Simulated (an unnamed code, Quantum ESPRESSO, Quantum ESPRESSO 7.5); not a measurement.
## Gate doping of 1T-CdF2, 1 layer

Aim: where the induced charge goes and how the bands change when 1T-CdF2, 1 layer is doped by a gate.

Program: Quantum ESPRESSO 7.5. Level of theory: plane-wave DFT, PBE, GBRV ultrasoft pseudopotentials (geometry by the unnamed code with PAW datasets; geometry under PBE). Results are calculated unless marked as measured.

## 1. Set-up

The cell holds 3 atoms: 2 F and 1 Cd. Its edges and angles: a = 2.723 Å, b = 2.723 Å, c = 24.334 Å, α = 90.0°, β = 90.0°, γ = 120.0°. It derives from CdF2. Vacuum lies along c.

This sheet is a model structure: its symmetry is held, and its stability is not tested here.

## 2. Relaxation with the unnamed code

A relaxation in the unnamed code fixes the structure of this slab for the runs on it.

The input, input.yaml:

```yaml
crystal:
  lattice:
    - [2.723288, 0.0, 0.0]
    - [-1.361644, 2.3584365898, 0.0]
    - [0.0, 0.0, 24.3338078953]
  atoms:
    - { symbol: F, position: [0.6666666667, 0.3333333333, 0.4520459785] }
    - { symbol: Cd, position: [0.0, 0.0, 0.5] }
    - { symbol: F, position: [0.3333333333, 0.6666666667, 0.5479540215] }
kpoints:
  mp_grid: { grid: [12, 12, 1] }
hamiltonian:
  xc: pbe
scf:
  occupations: { method: fermi_dirac, width: 0.05 }
  convergence: { dr2_threshold: 1.0e-08 }
efield:
  axis: 3
  dipole_correction: true
  ramp_position: 0.97
  ramp_width: 0.04
relax:
  f_tol: 0.01
  cell: { fix: [c, alpha, beta] }
output:
  write_potential: true
  write_density: true
  volumetric_format: npy
```

On the command line:

```console
$ dft run input.yaml --threads 4 --pin off --max-ram 8192MiB --backend cpu --events-out ev --progress --plain --runs-dir out
```

Numbers of over 12 decimals in the logs are rounded to 6 here.

The program printed:

```text
Warning: relax.cell: scf.convergence.dr2_threshold = 1e-8 eV is looser than the 3e-10 eV advised for a relaxation that steers and ends on the stress (1e-10 eV for each atom of the cell: 3). What an SCF threshold leaves in a stress goes as its square root, and in the free energy as the threshold itself, and one threshold admits the most on a small cell: [figures from the program's tests cut] Set scf.convergence.dr2_threshold to 3e-10 eV or tighter. The threshold is an SCF's pass mark: one that does not reach it within its budget of iterations ends unconverged, or closes short of it on a stop that the run arms, and scf.convergence.dr2_threshold's page says what that costs each kind of run
Engine: dft, aarch64-unknown-linux-gnu
Pseudopotentials: kind: paw
Pseudopotential: F, paw, valence charge 7, recommended cutoff 420 eV (normal), F.paw
Pseudopotential: Cd, paw, valence charge 20, recommended cutoff 420 eV (normal), Cd.paw
Functional definition: PBE
  parameter kappa = 0.804
  parameter beta = 0.066725
  exchange = pbe_x(kappa = kappa, mu = beta*pi^2/3)
  correlation = pbe_c(beta = beta)
Crystal: 3 atoms, lattice volume = 156.289 Å³
Basis set: ecut = 420 eV, 3099 PW (Γ), exchange–correlation on 40×40×360 points (8 copies of the dense FFT grid, shifted against one another)
Bands: 21, of which v1, the nominal top of the filled ones, is band 17 counted from 1 (16 counted from 0)
Symmetry: 6 space group operations
k-points: 19 of 144 (time reversal used)
Non-local potential: F, projectors of the file, l = 0: 2, l = 1: 2, l = 2: 1
Non-local potential: Cd, projectors of the file, l = 0: 3, l = 1: 2, l = 2: 2, l = 3: 1
PAW form: soft (Blöchl's): semilocal exchange-correlation on the pseudo side does not see the compensation charge
PAW one-centre angular grid: F, 110 points (default); XC on 64 Gauss nodes
PAW one-centre angular grid: Cd, 590 points (default); XC on 64 Gauss nodes
Initial density: superposition of atomic densities (neutral atoms: chi_scale 0, normalization atom), corrected by the library's trained network
Initial wavefunctions: pseudopotential atomic-orbital guess
Functional: x = pbe(κ = 0.804, μ = 0.219515), c = pbe(β = 0.066725)
SCF iter   1: F=—  HF=-9867.057638 eV  |F-HF|=—  |Δ(HF+E_count)|=         —  Δρ=4.17e-3  dr2=3.23e-2  ethr=1.77e-3  p=0.000 e·Å  D=9.14e-7 V/Å  ΔV_dip=-0.00 eV  dr2_dipole=6.87e-9  V_vac-E_F(+/−)=5.11/5.11 eV  ⟨swp⟩=8.0  Hψ=2355  notcnv=0
efield: sawtooth ramp at fractional position 0.9700 (set: `efield.ramp_position`, or a place that a band, a saddle search or an elastic batch's reference lends), width 0.0400; the density the first Hamiltonian is built on has a dipole p = 0.000 e·Å; the dipole correction subtracts the counter field D = 9.14e-7 V/Å, which shifts the + side's vacuum level by -0.00 eV against the − side's; the planar-averaged density in the ramp window peaks in size at 1.4e-6 e/Å³
preconditioner: auto → none  [insulator: Δε(μ)=4.391 eV  Ē_g=17.565 eV  σ=0.050 eV  W_gap=1.00  n_scr=16 (ndim 8)  ℏωp=15.1 eV  f_vac=0.794  D(μ)=0.00/eV (n_scr^D=0)  ε∞_Penn≈1.7]
SCF iter   2: F=—  HF=-9867.046534 eV  |F-HF|=—  |Δ(HF+E_count)|=   1.11e-2  Δρ=2.57e-3  dr2=7.70e-3  ethr=9.50e-5  p=-0.000 e·Å  D=-6.21e-5 V/Å  ΔV_dip=0.00 eV  dr2_dipole=2.29e-8  V_vac-E_F(+/−)=5.64/5.64 eV  ⟨swp⟩=3.5  Hψ=941  notcnv=0
SCF iter   3: F=—  HF=-9867.044215 eV  |F-HF|=—  |Δ(HF+E_count)|=   2.32e-3  Δρ=6.79e-4  dr2=1.15e-3  ethr=2.27e-5  p=0.000 e·Å  D=2.34e-5 V/Å  ΔV_dip=-0.00 eV  dr2_dipole=4.19e-9  V_vac-E_F(+/−)=5.77/5.77 eV  ⟨swp⟩=3.4  Hψ=842  notcnv=0
SCF iter   4: F=—  HF=-9867.044029 eV  |F-HF|=—  |Δ(HF+E_count)|=   1.86e-4  Δρ=2.03e-4  dr2=9.25e-5  ethr=3.39e-6  p=-0.000 e·Å  D=-6.07e-5 V/Å  ΔV_dip=0.00 eV  dr2_dipole=2.67e-8  V_vac-E_F(+/−)=5.96/5.96 eV  ⟨swp⟩=3.6  Hψ=766  notcnv=0
SCF iter   5: F=—  HF=-9867.044183 eV  |F-HF|=—  |Δ(HF+E_count)|=   1.54e-4  Δρ=5.00e-5  dr2=3.83e-6  ethr=2.72e-7  p=0.000 e·Å  D=5.93e-5 V/Å  ΔV_dip=-0.00 eV  dr2_dipole=1.90e-8  V_vac-E_F(+/−)=6.02/6.03 eV  ⟨swp⟩=3.4  Hψ=757  notcnv=0
SCF iter   6: F=—  HF=-9867.044199 eV  |F-HF|=—  |Δ(HF+E_count)|=   1.59e-5  Δρ=2.46e-5  dr2=9.35e-7  ethr=1.13e-8  p=-0.000 e·Å  D=-9.45e-5 V/Å  ΔV_dip=0.00 eV  dr2_dipole=6.45e-8  V_vac-E_F(+/−)=6.04/6.03 eV  ⟨swp⟩=3.2  Hψ=911  notcnv=0
SCF iter   7: F=—  HF=-9867.044199 eV  |F-HF|=—  |Δ(HF+E_count)|=   4.73e-8  Δρ=9.25e-6  dr2=8.67e-8  ethr=2.75e-9  p=0.000 e·Å  D=2.50e-5 V/Å  ΔV_dip=-0.00 eV  dr2_dipole=4.34e-9  V_vac-E_F(+/−)=6.04/6.04 eV  ⟨swp⟩=2.7  Hψ=755  notcnv=0
SCF iter   8: F=-9867.044199 eV  HF=-9867.044199 eV  |F-HF|=8.53e-10  |Δ(HF+E_count)|=   8.77e-9  Δρ=2.47e-6  dr2=6.17e-9  ethr=2.94e-11  p=-0.000 e·Å  D=-2.66e-6 V/Å  ΔV_dip=0.00 eV  dr2_dipole=6.22e-11  V_vac-E_F(+/−)=6.04/6.04 eV  ⟨swp⟩=8.5  Hψ=3206  notcnv=0
SCF 1 converged in 8 iterations: F = -9867.044199 eV  dr2 = 6.17e-9
  greatest PAW one-centre occupation: 1.002 electrons in one spin orbital (limit 2), on the Cd atom at site 1 (counted from 0), in its partial waves of l = 1
relax step   1: F+E_penalty+E_count = -9867.04419935 eV  Δ(F+E_penalty+E_count) = +0.000e0 eV  max|allowed force component| = 7.165e0 eV/Å  Δτ_max = 0.0000 Å  P = +22.416 GPa  Ω = 156.289 Å³  fix = [c, alpha, beta]  reactions: c +17.142 GPa  (8 SCF iters, accepted)
Crystal: 3 atoms, lattice volume = 172.258 Å³
Basis set: ecut = 420 eV, 3381 PW (Γ), exchange–correlation on 40×40×360 points (8 copies of the dense FFT grid, shifted against one another)
Initial density: handed on by an earlier stage of this run
Initial wavefunctions: those handed on with the density
iter 1 solved again at ethr=7.74e-4 eV; its pass at ethr=3.10e-3 eV (dr2=2.63e-1 eV) is discarded
SCF iter   1: F=—  HF=-9869.960159 eV  |F-HF|=—  |Δ(HF+E_count)|=         —  Δρ=1.51e-2  dr2=2.62e-1  ethr=7.74e-4  p=-0.000 e·Å  D=-1.70e-6 V/Å  ΔV_dip=0.00 eV  dr2_dipole=1.57e-10  V_vac-E_F(+/−)=6.51/6.51 eV  ⟨swp⟩=1.0  Hψ=2783  notcnv=0
efield: sawtooth ramp at fractional position 0.9700 (set: `efield.ramp_position`, or a place that a band, a saddle search or an elastic batch's reference lends), width 0.0400; the density the first Hamiltonian is built on has a dipole p = -0.000 e·Å; the dipole correction subtracts the counter field D = -1.70e-6 V/Å, which shifts the + side's vacuum level by +0.00 eV against the − side's; the planar-averaged density in the ramp window peaks in size at 1.1e-6 e/Å³
[...]
relax step  12: F+E_penalty+E_count = -9871.92808948 eV  Δ(F+E_penalty+E_count) = -1.123e-1 eV  max|allowed force component| = 1.933e-3 eV/Å  Δτ_max = 0.0000 Å  P = +0.445 GPa  Ω = 252.282 Å³  fix = [c, alpha, beta]  reactions: c -0.003 GPa  stress off target by 6.69e-1 GPa on what of the cell is left free  SCF on the basis re-selected at this cell (its energy is not comparable with the rows above)  (7 SCF iters)
relax step  13: F+E_penalty+E_count = -9871.94435834 eV  Δ(F+E_penalty+E_count) = -1.627e-2 eV  max|allowed force component| = 2.109e-2 eV/Å  Δτ_max = 0.0282 Å  P = +0.177 GPa  Ω = 259.280 Å³  energy of the carried Pulay correction = -4.939e-3 eV  fix = [c, alpha, beta]  reactions: c -0.019 GPa  (7 SCF iters, accepted)
relax step  14: F+E_penalty+E_count = -9871.94433736 eV  Δ(F+E_penalty+E_count) = +2.098e-5 eV  max|allowed force component| = 3.821e-2 eV/Å  Δτ_max = 0.0375 Å  P = +0.047 GPa  Ω = 265.585 Å³  energy of the carried Pulay correction = -1.051e-2 eV  fix = [c, alpha, beta]  reactions: c +0.061 GPa  (7 SCF iters, accepted)
relax step  15: F+E_penalty+E_count = -9871.94476981 eV  Δ(F+E_penalty+E_count) = -4.325e-4 eV  max|allowed force component| = 4.400e-3 eV/Å  Δτ_max = 0.0081 Å  P = -0.003 GPa  Ω = 265.403 Å³  energy of the carried Pulay correction = -1.034e-2 eV  fix = [c, alpha, beta]  reactions: c +0.011 GPa  (6 SCF iters, accepted)
iter 1 solved again at ethr=8.22e-7 eV; its pass at ethr=3.10e-3 eV (dr2=2.79e-4 eV) is discarded
SCF iter   1: F=—  HF=-9871.955464 eV  |F-HF|=—  |Δ(HF+E_count)|=         —  Δρ=2.82e-4  dr2=3.20e-5  ethr=8.22e-7  p=-0.000 e·Å  D=-7.68e-6 V/Å  ΔV_dip=0.00 eV  dr2_dipole=7.94e-11  V_vac-E_F(+/−)=6.78/6.78 eV  ⟨swp⟩=3.4  Hψ=3082  notcnv=0
efield: sawtooth ramp at fractional position 0.9700 (set: `efield.ramp_position`, or a place that a band, a saddle search or an elastic batch's reference lends), width 0.0400; the density the first Hamiltonian is built on has a dipole p = -0.000 e·Å; the dipole correction subtracts the counter field D = -7.68e-6 V/Å, which shifts the + side's vacuum level by +0.00 eV against the − side's; the planar-averaged density in the ramp window peaks in size at 2.7e-7 e/Å³
preconditioner: auto → none  [insulator: Δε(μ)=3.872 eV  Ē_g=14.481 eV  σ=0.050 eV  W_gap=1.00  n_scr=14 (ndim 8)  ℏωp=11.6 eV  f_vac=0.815  D(μ)=0.00/eV (n_scr^D=0)  ε∞_Penn≈1.6]
SCF iter   2: F=—  HF=-9871.955926 eV  |F-HF|=—  |Δ(HF+E_count)|=   4.63e-4  Δρ=1.23e-4  dr2=1.40e-5  ethr=9.40e-8  p=-0.000 e·Å  D=-1.29e-5 V/Å  ΔV_dip=0.00 eV  dr2_dipole=8.18e-11  V_vac-E_F(+/−)=6.78/6.78 eV  ⟨swp⟩=2.0  Hψ=650  notcnv=0
SCF iter   3: F=—  HF=-9871.956082 eV  |F-HF|=—  |Δ(HF+E_count)|=   1.56e-4  Δρ=7.36e-5  dr2=3.06e-6  ethr=4.11e-8  p=-0.000 e·Å  D=-7.69e-6 V/Å  ΔV_dip=0.00 eV  dr2_dipole=7.95e-11  V_vac-E_F(+/−)=6.78/6.78 eV  ⟨swp⟩=2.0  Hψ=543  notcnv=0
SCF iter   4: F=—  HF=-9871.956236 eV  |F-HF|=—  |Δ(HF+E_count)|=   1.54e-4  Δρ=6.72e-6  dr2=3.37e-8  ethr=9.01e-9  p=-0.000 e·Å  D=-1.21e-5 V/Å  ΔV_dip=0.00 eV  dr2_dipole=3.89e-11  V_vac-E_F(+/−)=6.78/6.78 eV  ⟨swp⟩=2.0  Hψ=678  notcnv=0
SCF iter   5: F=—  HF=-9871.956238 eV  |F-HF|=—  |Δ(HF+E_count)|=   1.88e-6  Δρ=3.16e-6  dr2=2.23e-8  ethr=2.94e-11  p=-0.000 e·Å  D=-3.18e-6 V/Å  ΔV_dip=0.00 eV  dr2_dipole=6.56e-10  V_vac-E_F(+/−)=6.78/6.78 eV  ⟨swp⟩=14.1  Hψ=2989  notcnv=0
SCF iter   6: F=-9871.956238 eV  HF=-9871.956238 eV  |F-HF|=1.72e-9  |Δ(HF+E_count)|=   5.05e-8  Δρ=6.34e-7  dr2=8.39e-10  ethr=2.94e-11  p=-0.000 e·Å  D=-1.17e-5 V/Å  ΔV_dip=0.00 eV  dr2_dipole=2.22e-11  V_vac-E_F(+/−)=6.78/6.78 eV  ⟨swp⟩=7.1  Hψ=2582  notcnv=0
SCF 16 converged in 6 iterations: F = -9871.956238 eV  dr2 = 8.39e-10
relax step  16: F+E_penalty+E_count = -9871.95623788 eV  Δ(F+E_penalty+E_count) = -1.147e-2 eV  max|allowed force component| = 3.305e-3 eV/Å  Δτ_max = 0.0000 Å  P = +0.016 GPa  Ω = 265.403 Å³  fix = [c, alpha, beta]  reactions: c -0.004 GPa  stress off target by 2.56e-2 GPa on what of the cell is left free  SCF on the basis re-selected at this cell (its energy is not comparable with the rows above)  (6 SCF iters)
basis re-selected at this cell: Δ(F+E_penalty+E_count) = -1.147e-2 eV, ΔP = +0.018 GPa vs the last step (what re-selecting the basis moved, of the pressure what is left beyond the Pulay correction that the steps carried, after the strain that the cell walked since its last selection, with what the two solves' SCF thresholds leave and, on support functions, any second-order correction that the steps lacked; it is no m [...]
WARN: The output density's exchange-correlation potential varies sharply where the density is thin. Do not read a vacuum level from v_tot or v_xc, or from such a field of the output density. On a cell that repeats whose density bears no net charge and no dipole along the vacuum's axis use v_es (v_loc + v_h of the components); under efield.dipole_correction with no amplitude use v_es + v_field, which holds any externa [...]
SCF converged after 6 iterations
Free energy (F): -9871.956238 eV
Harris-Foulkes:  -9871.956238 eV  (|F-HF|=1.72e-9)
Internal energy: -9871.956238 eV  (E = F + TS)
E sigma→0 (E₀):  -9871.956238 eV
Fermi energy:    -4.545984 eV
Dipole field:    D = -0.000006 V/Å  (p = -0.000009 e·Å, saw-weighted, corrected)
Work function:   Φ+ = 6.7798 eV   Φ− = 6.7796 eV
Levels:          The Fermi level and band energies are counted from a zero that moves with the ramp; work functions are not
--- Per-component energies (eV) ---
  E_band       = -919.115844
  E_kinetic    = 916.400310
  E_local      = -35079.414501  (includes V_loc(G=0)·N_el)
  E_nonlocal   = 183.627329
  E_hartree    = 17080.569361
  E_xc         = -334.598080
  E_vxc        = -423.782031  (∫ρ·V_xc dr)
  E_paw        = -4487.243829  (= ΣΔE_a)
  E_vpaw       = -677.088804  (= ΣTr[D̂ρ^β])
  E_aug_tail   = 0.004131  (compensation charges beyond the density's cutoff)
  E_efield     = 0.000000  (sawtooth field / dipole correction)
  E_vefield    = 0.000051  (∫n·V_field dr)
  E_ewald      = 11848.699041
  E_smearing   = -0.000000  (= −TS)
  E_closure    = -0.000000  (closes the sum)
  Σ components = -9871.956238   (vs F -9871.956238, Δ=0.00e0)
--- Forces (eV/Å), atoms counted from 1 ---
  atom   1  F      0.00000000     0.00000000     0.00307897
  atom   2  Cd     0.00000000     0.00000000     0.00023138
  atom   3  F      0.00000000    -0.00000000    -0.00330214
  max |Σ_I F_I| component: 8.21e-6 eV/Å
--- Stress (GPa, compression-positive) ---
        0.025608       0.000000      -0.000000
        0.000000       0.025608       0.000000
       -0.000000       0.000000      -0.004094
  P = ⅓ Tr σ = 0.0157 GPa (0.157 kbar)
--- Band table (eV; the first three rows and the last of 19) ---
  k-point 0: bands = [... 13 lower, -7.7204, -7.3736, -6.5670, -6.5670, -2.6945, 0.7059, 2.0916, 2.4711]
  k-point 1: bands = [... 13 lower, -7.6926, -7.3446, -6.6603, -6.5828, -2.4999, 0.8413, 2.1969, 2.5867]
  k-point 2: bands = [... 13 lower, -7.7359, -7.2726, -6.8893, -6.6127, -1.9685, 1.2208, 2.5105, 2.9071]
  k-point 18: bands = [... 13 lower, -8.3011, -8.0296, -6.8257, -6.8257, 1.2419, 4.3394, 4.5282, 4.5283]
--- Relaxed structure (13 steps of the walk, 13 accepted, 3 SCFs on fresh bases) ---
  F+E_penalty+E_count = -9871.95623788 eV   max|allowed force component| = 3.305e-3 eV/Å   (the final SCF, on the basis selected at the relaxed cell)
  cell:  # Å, volume = 265.4032 Å³
    - [3.548810, 0, 0]
    - [-1.774405, 3.073359, 0]
    - [0, 0, 24.3338078953]
  atoms:
    - { symbol: F, position: [0.666667, 0.333333, 0.459003] }
    - { symbol: Cd, position: [0, 0, 0.499999] }
    - { symbol: F, position: [0.333333, 0.666667, 0.540998] }
```

It took 26 s on 4 threads of Arm Neoverse V2, shared host; peak memory 0.54 GiB.

The steps of the relaxation:

```tsv
step	energy less that of the first step (eV)	largest force component (eV/Å)	pressure (GPa)	volume (Å³)
1	0.0000	7.1654	22.42	156.29
2	-2.8111	2.3159	9.13	172.26
3	-3.6599	0.7756	3.88	188.97
4	-3.9519	0.1056	0.44	206.15
5	-3.9607	0.0057	-0.44	211.14
6	-3.9614	0.0038	-0.34	210.51
7*	-4.3931	0.0267	2.20	210.51
8	-4.6474	0.0462	1.44	227.16
9	-4.7707	0.0141	0.36	245.90
10	-4.7693	0.0098	-0.11	253.52
11	-4.7716	0.0061	-0.06	252.28
12*	-4.8839	0.0019	0.44	252.28
13	-4.9002	0.0211	0.18	259.28
14	-4.9001	0.0382	0.05	265.59
15	-4.9006	0.0044	0.00	265.40
16*	-4.9120	0.0033	0.02	265.40
```

Relaxation steps marked * repeat the geometry before them on a plane-wave basis chosen anew for their cell, so energy and pressure can jump there.

```tsv
cell as run	before	after	change
a (Å)	2.723	3.549	+30.3 %
b (Å)	2.723	3.549	+30.3 %
```

The atoms that moved most (Å, along periodic axes as changes of fractional coordinates times the final cell, across vacuum about the mean position):

```tsv
atom	dx	dy	dz	length
F1	0.000	0.000	0.169	0.169
F3	0.000	0.000	-0.169	0.169
```

The relaxed structure:

```cif
data_structure
_symmetry_space_group_name_H-M 'P 1'
_symmetry_Int_Tables_number 1
_cell_length_a 3.5488
_cell_length_b 3.5488
_cell_length_c 24.3338
_cell_angle_alpha 90.000
_cell_angle_beta 90.000
_cell_angle_gamma 120.000
_cell_volume 265.40
loop_
_atom_site_label
_atom_site_type_symbol
_atom_site_fract_x
_atom_site_fract_y
_atom_site_fract_z
_atom_site_occupancy
F1 F 0.66667 0.33333 0.45900 1
Cd2 Cd 0.00000 0.00000 0.50000 1
F3 F 0.33333 0.66667 0.54100 1
```

Numbers from this step:

```
free energy                                                      : -9871.9562 eV
Fermi energy                                                     : -4.546 eV
gap by band count                                                : 3.873 eV
symmetry operations                                              : 6
dipole along the normal                                          : -9.11e-6 e·Å
vacuum level at the upper face over a Fermi level inside the gap : 6.780 eV
vacuum level at the lower face over a Fermi level inside the gap : 6.780 eV
```

(Continued in part 2 of 8.)

[Logs are printed without paths, hosts, clocks, repeated set-up lines and the standing remarks that a program may print on its own settings, such as how far it seeks lower states.]

[Hosts, paths, dates, database ids (printed as entryN), source tags and the programs' standing remarks are cut or masked in the printed files.]

[Maps of the electrostatic potential energy from the unnamed code leave out the sawtooth potential of an applied field or a dipole correction, so their vacuum need not be flat; planar profiles and work functions include it.]
